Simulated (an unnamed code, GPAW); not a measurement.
## Dielectric function and optical constants of TlSbO2 (model structure)

Aim: the dielectric function of TlSbO2 (model structure), and the optical constants that follow from it. The cell was made here by substitution or stacking, whether or not such a phase is known. It was built so: All Bi replaced by Sb and S replaced by O in the R-3m structure of TlBiS2. The cell is first relaxed with the unnamed code.

Main program and level: GPAW 26.7.0; DFT, PBE, plane-wave PAW (GPAW data sets), scalar-relativistic, RPA, optical limit.

## Step 1: Set-up

The structure is trigonal, space group R-3m (No. 166). The conventional cell has a = 3.465 Å, b = 3.465 Å, c = 18.467 Å, α = 90.00°, β = 90.00°, γ = 120.00°. Nearest to Tl lie 6 O at 2.67 Å. Nearest to Sb lie 6 O at 2.39 Å. O has 3 Sb at 2.39 Å and 3 Tl at 2.67 Å nearest. All Bi replaced by Sb and S replaced by O in the R-3m structure of TlBiS2. Farther neighbours and most contacts between anions are not listed.

## Step 2: Relaxation

The structure was built or cut out here, so it is relaxed before any spectrum is computed.

This step: DFT, PBE, plane-wave PAW, default files, scalar-relativistic, relaxation (unnamed code).

Contents of input.yaml:

```yaml
crystal:
  lattice:
    - [1.7326155787, 1.0003260708, 6.15575772]
    - [-1.7326155787, 1.0003260708, 6.15575772]
    - [0.0, -2.0006521415, 6.15575772]
  atoms:
    - { symbol: Tl, position: [0.5, 0.5, 0.5] }
    - { symbol: Sb, position: [0.0, 0.0, 0.0] }
    - { symbol: O, position: [0.7376, 0.7376, 0.7376] }
    - { symbol: O, position: [0.2624, 0.2624, 0.2624] }
kpoints:
  mp_grid: { grid: [8, 8, 8] }
scf:
  occupations: { method: fermi_dirac, width: 0.05 }
hamiltonian:
  xc: pbe
output:
  forces: true
  stress: true
relax:
  f_tol: 0.02
  max_steps: 50
  cell: {}
```

Run with:

```bash
$ dft run input.yaml --threads 1 --pin off --max-ram 4096MiB --backend cpu --events-out ev --progress --plain --runs-dir out
```

Numbers of over 12 decimals in the logs are rounded to 6 here.

The log of the run:

```text
basis.fft_grid_basis auto: the FFT boxes are laid along the combinations [[1, 0, -1], [0, 1, -1], [0, 0, 1]] of the cell's own vectors, 3.465, 3.465 and 6.473 Å long. The dense box has 24×24×45 points. Along the cell's own vectors, as sized, it would have 45×45×45, 3.52 times as many. Of the 12 symmetry operations that the crystal satisfies within crystal.symmetry.tolerance (time reversal apart; of a slab, those that [...]
Engine: dft, aarch64-unknown-linux-gnu
Pseudopotentials: kind: paw
Pseudopotential: Tl, paw, valence charge 13, recommended cutoff 420 eV (normal), Tl.paw
Pseudopotential: Sb, paw, valence charge 15, recommended cutoff 420 eV (normal), Sb.paw
Pseudopotential: O, paw, valence charge 6, recommended cutoff 420 eV (normal), O.paw
Functional definition: PBE
  parameter kappa = 0.804
  parameter beta = 0.066725
  exchange = pbe_x(kappa = kappa, mu = beta*pi^2/3)
  correlation = pbe_c(beta = beta)
Crystal: 4 atoms, lattice volume = 64.014 Å³
Basis set: ecut = 420 eV, 1257 PW (Γ), FFT grids on a1−a3, a2−a3, a3, exchange–correlation on 48×48×90 points (8 copies of the dense FFT grid, shifted against one another)
Bands: 24, of which v1, the nominal top of the filled ones, is band 20 counted from 1 (19 counted from 0)
Symmetry: 12 space group operations
Space group: R-3m (ITA 166), of the structure as read, at distance tolerance 4.0e-5 Å
k-points: 65 of 512
Non-local potential: Tl, projectors of the file, l = 0: 2, l = 1: 2, l = 2: 2, l = 3: 1
Non-local potential: Sb, projectors of the file, l = 0: 2, l = 1: 2, l = 2: 2, l = 3: 2
Non-local potential: O, projectors of the file, l = 0: 2, l = 1: 2, l = 2: 1
PAW form: soft (Blöchl's): semilocal exchange-correlation on the pseudo side does not see the compensation charge
PAW one-centre angular grid: Tl, 590 points (default); XC on 64 Gauss nodes
PAW one-centre angular grid: Sb, 590 points (default); XC on 64 Gauss nodes
PAW one-centre angular grid: O, 110 points (default); XC on 64 Gauss nodes
Initial density: superposition of atomic densities (neutral atoms: chi_scale 0, normalization atom), corrected by the library's trained network
Initial wavefunctions: pseudopotential atomic-orbital guess
Functional: x = pbe(κ = 0.804, μ = 0.219515), c = pbe(β = 0.066725)
SCF iter   1: F=—  HF=-19061.225401 eV  |F-HF|=—  |Δ(HF+E_count)|=         —  Δρ=2.97e-3  dr2=8.25e-3  ethr=1.77e-3  ⟨swp⟩=6.2  Hψ=7676  notcnv=0
preconditioner: auto → Resta (q_TF=auto, 2.523 Å⁻¹)  ε∞=5.7  [insulator: Δε(μ)=0.360 eV  Ē_g=11.687 eV  σ=0.050 eV  W_gap=0.95  n_scr=22 (ndim 8)  ℏωp=25.4 eV  f_vac=0.000  D(μ)=0.03/eV (n_scr^D=0)  ε∞_Penn≈5.7]
SCF iter   2: F=—  HF=-19061.224162 eV  |F-HF|=—  |Δ(HF+E_count)|=   1.24e-3  Δρ=1.55e-3  dr2=2.42e-3  ethr=2.06e-5  ⟨swp⟩=2.1  Hψ=2611  notcnv=0
SCF iter   3: F=—  HF=-19061.223894 eV  |F-HF|=—  |Δ(HF+E_count)|=   2.68e-4  Δρ=4.08e-4  dr2=1.25e-4  ethr=6.04e-6  ⟨swp⟩=2.3  Hψ=2195  notcnv=0
SCF iter   4: F=—  HF=-19061.223856 eV  |F-HF|=—  |Δ(HF+E_count)|=   3.77e-5  Δρ=1.36e-4  dr2=9.44e-6  ethr=3.13e-7  ⟨swp⟩=2.0  Hψ=2858  notcnv=0
SCF iter   5: F=—  HF=-19061.223868 eV  |F-HF|=—  |Δ(HF+E_count)|=   1.14e-5  Δρ=1.94e-5  dr2=2.97e-7  ethr=2.36e-8  ⟨swp⟩=2.0  Hψ=2862  notcnv=0
SCF iter   6: F=-19061.223868 eV  HF=-19061.223868 eV  |F-HF|=2.69e-10  |Δ(HF+E_count)|=   2.97e-8  Δρ=4.69e-6  dr2=1.88e-8  ethr=2.50e-10  ⟨swp⟩=4.4  Hψ=5449  notcnv=0
SCF 1 converged in 6 iterations: F = -19061.223868 eV  dr2 = 1.88e-8
  greatest PAW one-centre occupation: 0.997 electrons in one spin orbital (limit 2), on the Sb atom at site 1 (counted from 0), in its partial waves of l = 2
relax step   1: F+E_penalty+E_count = -19061.22386787 eV  Δ(F+E_penalty+E_count) = +0.000e0 eV  max|allowed force component| = 1.067e0 eV/Å  Δτ_max = 0.0000 Å  P = +8.324 GPa  Ω = 64.014 Å³  (6 SCF iters, dr2 threshold 1.00e-7 eV, accepted)
Crystal: 4 atoms, lattice volume = 72.802 Å³
Basis set: ecut = 420 eV, 1419 PW (Γ), FFT grids on a1−a3, a2−a3, a3, exchange–correlation on 48×48×90 points (8 copies of the dense FFT grid, shifted against one another)
Initial density: handed on by an earlier stage of this run
Initial wavefunctions: those handed on with the density
iter 1 solved again at ethr=3.40e-4 eV; its pass at ethr=3.10e-3 eV (dr2=1.36e-1 eV) is discarded
SCF iter   1: F=—  HF=-19061.565137 eV  |F-HF|=—  |Δ(HF+E_count)|=         —  Δρ=1.55e-2  dr2=1.39e-1  ethr=3.40e-4  ⟨swp⟩=1.0  Hψ=9233  notcnv=0
preconditioner: auto → Resta (q_TF=auto, 2.469 Å⁻¹)  ε∞=5.4  [insulator: Δε(μ)=0.164 eV  Ē_g=11.422 eV  σ=0.050 eV  W_gap=0.64  n_scr=22 (ndim 8)  ℏωp=23.8 eV  f_vac=0.002  D(μ)=0.37/eV (n_scr^D=0)  ε∞_Penn≈5.4]
SCF iter   2: F=—  HF=-19061.538537 eV  |F-HF|=—  |Δ(HF+E_count)|=   2.66e-2  Δρ=6.90e-3  dr2=3.31e-2  ethr=3.40e-4  ⟨swp⟩=2.0  Hψ=1811  notcnv=0
preconditioner: auto → Kerker (q_TF=auto, 2.469 Å⁻¹)  [metal: Δε(μ)=0.118 eV  Ē_g=11.434 eV  σ=0.050 eV  W_gap=0.48  n_scr=22 (ndim 8)  ℏωp=23.8 eV  f_vac=0.001  D(μ)=0.45/eV (n_scr^D=2)]
SCF iter   3: F=—  HF=-19061.532378 eV  |F-HF|=—  |Δ(HF+E_count)|=   6.16e-3  Δρ=1.34e-3  dr2=2.38e-3  ethr=8.26e-5  ⟨swp⟩=2.2  Hψ=2624  notcnv=0
SCF iter   4: F=—  HF=-19061.532146 eV  |F-HF|=—  |Δ(HF+E_count)|=   2.32e-4  Δρ=3.32e-4  dr2=2.67e-4  ethr=5.94e-6  ⟨swp⟩=2.4  Hψ=2666  notcnv=0
SCF iter   5: F=—  HF=-19061.532104 eV  |F-HF|=—  |Δ(HF+E_count)|=   4.23e-5  Δρ=1.12e-4  dr2=2.23e-5  ethr=6.68e-7  ⟨swp⟩=2.0  Hψ=2047  notcnv=0
SCF iter   6: F=—  HF=-19061.532103 eV  |F-HF|=—  |Δ(HF+E_count)|=   8.83e-7  Δρ=3.85e-5  dr2=1.92e-6  ethr=5.58e-8  ⟨swp⟩=2.0  Hψ=2062  notcnv=0
SCF iter   7: F=-19061.532103 eV  HF=-19061.532103 eV  |F-HF|=7.03e-8  |Δ(HF+E_count)|=   3.00e-7  Δρ=1.30e-5  dr2=2.64e-7  ethr=1.00e-9  ⟨swp⟩=4.7  Hψ=5560  notcnv=0
SCF 2 converged in 7 iterations: F = -19061.532103 eV  dr2 = 2.64e-7
relax step   2: F+E_penalty+E_count = -19061.53210276 eV  Δ(F+E_penalty+E_count) = -3.082e-1 eV  max|allowed force component| = 4.405e-2 eV/Å  Δτ_max = 0.1958 Å  P = -2.401 GPa  Ω = 72.802 Å³  energy of the carried Pulay correction = -2.106e-2 eV  (7 SCF iters, dr2 threshold 4.00e-7 eV, accepted)
Crystal: 4 atoms, lattice volume = 71.117 Å³
Basis set: ecut = 420 eV, 1371 PW (Γ), FFT grids on a1−a3, a2−a3, a3, exchange–correlation on 48×48×90 points (8 copies of the dense FFT grid, shifted against one another)
iter 1 solved again at ethr=1.78e-5 eV; its pass at ethr=3.10e-3 eV (dr2=7.13e-3 eV) is discarded
SCF iter   1: F=—  HF=-19061.560637 eV  |F-HF|=—  |Δ(HF+E_count)|=         —  Δρ=1.54e-3  dr2=7.21e-3  ethr=1.78e-5  ⟨swp⟩=1.9  Hψ=9167  notcnv=0
preconditioner: auto → Kerker (q_TF=auto, 2.479 Å⁻¹)  [metal: Δε(μ)=0.114 eV  Ē_g=11.633 eV  σ=0.050 eV  W_gap=0.46  n_scr=22 (ndim 8)  ℏωp=24.1 eV  f_vac=0.000  D(μ)=0.62/eV (n_scr^D=2)]
SCF iter   2: F=—  HF=-19061.560041 eV  |F-HF|=—  |Δ(HF+E_count)|=   5.97e-4  Δρ=1.10e-3  dr2=4.68e-3  ethr=1.78e-5  ⟨swp⟩=1.0  Hψ=1560  notcnv=0
SCF iter   3: F=—  HF=-19061.559043 eV  |F-HF|=—  |Δ(HF+E_count)|=   9.98e-4  Δρ=3.85e-4  dr2=7.57e-4  ethr=1.17e-5  ⟨swp⟩=1.1  Hψ=1566  notcnv=0
SCF iter   4: F=—  HF=-19061.558879 eV  |F-HF|=—  |Δ(HF+E_count)|=   1.64e-4  Δρ=1.07e-4  dr2=1.01e-5  ethr=1.89e-6  ⟨swp⟩=2.0  Hψ=1976  notcnv=0
SCF iter   5: F=—  HF=-19061.558844 eV  |F-HF|=—  |Δ(HF+E_count)|=   3.50e-5  Δρ=3.24e-5  dr2=7.90e-7  ethr=2.52e-8  ⟨swp⟩=2.2  Hψ=2207  notcnv=0
SCF iter   6: F=-19061.558845 eV  HF=-19061.558845 eV  |F-HF|=8.29e-10  |Δ(HF+E_count)|=   4.89e-7  Δρ=7.78e-6  dr2=4.38e-8  ethr=1.00e-9  ⟨swp⟩=4.8  Hψ=5561  notcnv=0
SCF 3 converged in 6 iterations: F = -19061.558845 eV  dr2 = 4.38e-8
relax step   3: F+E_penalty+E_count = -19061.55884453 eV  Δ(F+E_penalty+E_count) = -2.674e-2 eV  max|allowed force component| = 2.736e-2 eV/Å  Δτ_max = 0.0009 Å  P = -0.161 GPa  Ω = 71.117 Å³  energy of the carried Pulay correction = -1.723e-2 eV  (6 SCF iters, dr2 threshold 4.00e-7 eV, accepted)
[...]
relax step   4: F+E_penalty+E_count = -19061.56010690 eV  Δ(F+E_penalty+E_count) = -1.262e-3 eV  max|allowed force component| = 5.044e-3 eV/Å  Δτ_max = 0.0046 Å  P = +0.025 GPa  Ω = 70.940 Å³  energy of the carried Pulay correction = -1.682e-2 eV  (6 SCF iters, dr2 threshold 2.92e-7 eV, accepted)
[...]
relax step   5: F+E_penalty+E_count = -19061.59089280 eV  Δ(F+E_penalty+E_count) = -3.079e-2 eV  max|allowed force component| = 5.934e-3 eV/Å  Δτ_max = 0.0000 Å  P = +0.631 GPa  Ω = 70.940 Å³  stress off target by 9.23e-1 GPa  SCF on the basis re-selected at this cell (its energy is not comparable with the rows above)  (7 SCF iters)
[...]
relax step   6: F+E_penalty+E_count = -19061.59135654 eV  Δ(F+E_penalty+E_count) = -4.637e-4 eV  max|allowed force component| = 1.189e-2 eV/Å  Δτ_max = 0.0021 Å  P = +0.104 GPa  Ω = 71.430 Å³  energy of the carried Pulay correction = -1.200e-3 eV  (6 SCF iters, dr2 threshold 4.00e-7 eV, accepted)
[...]
relax step   7: F+E_penalty+E_count = -19061.59110851 eV  Δ(F+E_penalty+E_count) = +2.480e-4 eV  max|allowed force component| = 2.376e-3 eV/Å  Δτ_max = 0.0035 Å  P = -0.012 GPa  Ω = 71.587 Å³  energy of the carried Pulay correction = -1.598e-3 eV  (6 SCF iters, dr2 threshold 8.75e-8 eV, accepted)
iter 1 solved again at ethr=3.68e-8 eV; its pass at ethr=3.10e-3 eV (dr2=1.47e-5 eV) is discarded
SCF iter   1: F=—  HF=-19061.592755 eV  |F-HF|=—  |Δ(HF+E_count)|=         —  Δρ=8.52e-5  dr2=6.02e-7  ethr=3.68e-8  ⟨swp⟩=3.3  Hψ=12359  notcnv=0
SCF iter   2: F=—  HF=-19061.592771 eV  |F-HF|=—  |Δ(HF+E_count)|=   1.57e-5  Δρ=4.22e-5  dr2=1.17e-7  ethr=1.51e-9  ⟨swp⟩=2.0  Hψ=2106  notcnv=0
SCF iter   3: F=—  HF=-19061.592776 eV  |F-HF|=—  |Δ(HF+E_count)|=   5.17e-6  Δρ=6.09e-6  dr2=7.59e-9  ethr=2.92e-10  ⟨swp⟩=2.0  Hψ=2537  notcnv=0
SCF iter   4: F=—  HF=-19061.592776 eV  |F-HF|=—  |Δ(HF+E_count)|=   6.87e-8  Δρ=3.56e-7  dr2=2.16e-10  ethr=1.90e-11  ⟨swp⟩=2.0  Hψ=2534  notcnv=0
SCF iter   5: F=—  HF=-19061.592776 eV  |F-HF|=—  |Δ(HF+E_count)|=  8.00e-11  Δρ=1.35e-7  dr2=6.34e-11  ethr=1.00e-12  ⟨swp⟩=1.0  Hψ=1562  notcnv=0
SCF iter   6: F=-19061.592776 eV  HF=-19061.592776 eV  |F-HF|=3.64e-12  |Δ(HF+E_count)|=    0.00e0  Δρ=3.01e-8  dr2=2.11e-12  ethr=1.00e-12  ⟨swp⟩=4.6  Hψ=5160  notcnv=0
SCF 8 converged in 6 iterations: F = -19061.592776 eV  dr2 = 2.11e-12
relax step   8: F+E_penalty+E_count = -19061.59277632 eV  Δ(F+E_penalty+E_count) = -1.668e-3 eV  max|allowed force component| = 2.527e-3 eV/Å  Δτ_max = 0.0000 Å  P = -0.002 GPa  Ω = 71.587 Å³  stress off target by 4.54e-2 GPa  SCF on the basis re-selected at this cell (its energy is not comparable with the rows above)  (6 SCF iters)
basis re-selected at this cell: Δ(F+E_penalty+E_count) = -1.668e-3 eV, ΔP = +0.010 GPa vs the last step (what re-selecting the basis moved, of the pressure what is left beyond the Pulay correction that the steps carried, after the strain that the cell walked since its last selection, with what the two solves' SCF thresholds leave and, on support functions, any second-order correction that the steps lacked; it is no m [...]
SCF converged after 6 iterations
Free energy (F): -19061.592776 eV
Harris-Foulkes:  -19061.592776 eV  (|F-HF|=3.64e-12)
Internal energy: -19061.586985 eV  (E = F + TS)
E sigma→0 (E₀):  -19061.589881 eV
Entropy (-TS):   -0.005792 eV (-1.448 meV/atom)
Fermi energy:    9.748071 eV
--- Per-component energies (eV) ---
  E_band       = -153.857682
  E_kinetic    = 884.742818
  E_local      = -3095.056082  (includes V_loc(G=0)·N_el)
  E_nonlocal   = 774.270983
  E_hartree    = 1268.946110
  E_xc         = -517.146959
  E_vxc        = -426.652005  (∫ρ·V_xc dr)
  E_paw        = -15049.709897  (= ΣΔE_a)
  E_vpaw       = -829.060365  (= ΣTr[D̂ρ^β])
  E_aug_tail   = 0.004741  (compensation charges beyond the density's cutoff)
  E_ewald      = -3327.638699
  E_smearing   = -0.005792  (= −TS)
  E_closure    = 0.000000  (closes the sum)
  Σ components = -19061.592776   (vs F -19061.592776, Δ=0.00e0)
--- Forces (eV/Å), atoms counted from 1 ---
  atom   1  Tl     0.00000000     0.00000000    -0.00000000
  atom   2  Sb     0.00000000     0.00000000     0.00000000
  atom   3  O      0.00000000    -0.00000000    -0.00252671
  atom   4  O      0.00000000     0.00000000     0.00252671
  max |Σ_I F_I| component: 8.67e-19 eV/Å
--- Stress (GPa, compression-positive) ---
       -0.025715       0.000000       0.000000
        0.000000      -0.025715       0.000000
        0.000000       0.000000       0.045376
  P = ⅓ Tr σ = -0.0020 GPa (-0.020 kbar)
--- Relaxed structure (6 steps of the walk, 6 accepted, 2 SCFs on fresh bases) ---
  F+E_penalty+E_count = -19061.59277632 eV   max|allowed force component| = 2.527e-3 eV/Å   (the final SCF, on the basis selected at the relaxed cell)
  cell:  # Å, volume = 71.5867 Å³
    - [1.773222, 1.023770, 6.572272]
    - [-1.773222, 1.023770, 6.572272]
    - [0, -2.047541, 6.572272]
  atoms:
    - { symbol: Tl, position: [0.500000, 0.500000, 0.500000] }
    - { symbol: Sb, position: [0, 0, 0] }
    - { symbol: O, position: [0.726992, 0.726992, 0.726992] }
    - { symbol: O, position: [0.273008, 0.273008, 0.273008] }
```

It took 37 s on 1 thread of Arm Neoverse V2, shared host; peak memory 0.4 GiB.

Relaxation path:

```csv
step,energy less that of the first step (eV),largest force component (eV/Å),pressure (GPa),volume (Å³)
1,0.0000,1.0669,8.32,64.01
2,-0.3082,0.0440,-2.40,72.80
3,-0.3350,0.0274,-0.16,71.12
4,-0.3362,0.0050,0.02,70.94
5*,-0.3670,0.0059,0.63,70.94
6,-0.3675,0.0119,0.10,71.43
7,-0.3672,0.0024,-0.01,71.59
8*,-0.3689,0.0025,0.00,71.59
```

Relaxation steps marked * repeat the geometry before them on a plane-wave basis chosen anew for their cell, so energy and pressure can jump there.

Forces are held to the 12 operations that the run works with; a distortion that breaks them can't arise in this run.

```csv
"conventional cell, symmetrised",before,after,change
a (Å),3.465,3.546,+2.3 %
b (Å),3.465,3.546,+2.3 %
c (Å),18.467,19.717,+6.8 %
volume (Å³/atom),16.00,17.90,+11.8 %
```

The atoms that moved most (Å, as changes of fractional coordinates times the final cell):

```csv
atom,dx,dy,dz,length
O3,0.000,0.000,-0.209,0.209
O4,0.000,0.000,0.209,0.209
```

The relaxed structure:

```
Tl Sb O
1.0
     1.77322    1.02377    6.57227
    -1.77322    1.02377    6.57227
     0.00000   -2.04754    6.57227
Tl Sb O
1 1 2
Direct
  0.50000 0.50000 0.50000
  0.00000 0.00000 0.00000
  0.72699 0.72699 0.72699
  0.27301 0.27301 0.27301
```

The relaxation ends with a largest force component of 0.0025 eV/Å and a pressure of 0.00 GPa.

(Continued in part 2 of 2.)

[Machine, clock and banner lines and Python warnings are left out of the logs.]

[Logs are printed without paths, hosts, clocks, repeated set-up lines and the standing remarks that a program may print on its own settings, such as how far it seeks lower states.]

[Hosts, paths, dates, database ids (printed as entryN), source tags and the programs' standing remarks are cut or masked in the printed files.]
